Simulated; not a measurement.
# Calculated records

Some values are withheld and marked by numbers in brackets.

**2H-WSSe bilayer (2H stacking) in a perpendicular field**

The cell holds 6 atoms: 2 Se, 2 W and 2 S. Cell: a = 3.218 Å, b = 3.218 Å, c = 27.501 Å, α = 90.0°, β = 90.0°, γ = 120.0°. Regions: layer 1: 2H-WSSe, 3 atoms (1 Se, 1 W and 1 S); layer 2: 2H-WSSe, 3 atoms (1 Se, 1 W and 1 S). Vacuum lies along c.

| Property | Result |
| --- | --- |
| method | plane-wave DFT, PBE-D3(BJ), built-in PAW (and 2 further levels or steps) |
| program | unnamed code |
| settings of one run | cutoff 420 eV, 18×18×1 k-mesh, smearing width 0.02585 eV, 2 layers, stack 2H-WSSe bilayer (2H stacking) |
| cost | 9 runs, 4.9 min in all on 4 threads of Arm Neoverse V2, shared host (the runs of this entry) |
| notes | The program’s warnings: xc potential rough in thin density. Semilocal functionals give gaps that are too small, and excitons are not included. Spin-orbit coupling is left out, which matters for the bands of elements this heavy. |
| gap without field | 1.01 eV |
| ionisation energy, upper face | 5.67 eV |
| electron affinity, upper face | 4.66 eV |
| step between the vacuum levels | [1] |
| equivalent conductor thickness, atoms held | 10.8 Å |

**Question.** What are the withheld values?

[1] step between the vacuum levels (2H-WSSe bilayer, 2H (AA')): 1.39 eV. The two faces differ: the vacuum level above lies 1.39 eV higher than the one below.

[Hosts, paths, dates, database ids (printed as entryN), source tags and the programs' standing remarks are cut or masked in the printed files.]

[Maps of the electrostatic potential energy from the program leave out the sawtooth potential of an applied field or a dipole correction, so their vacuum need not be flat; planar profiles and work functions include it.]
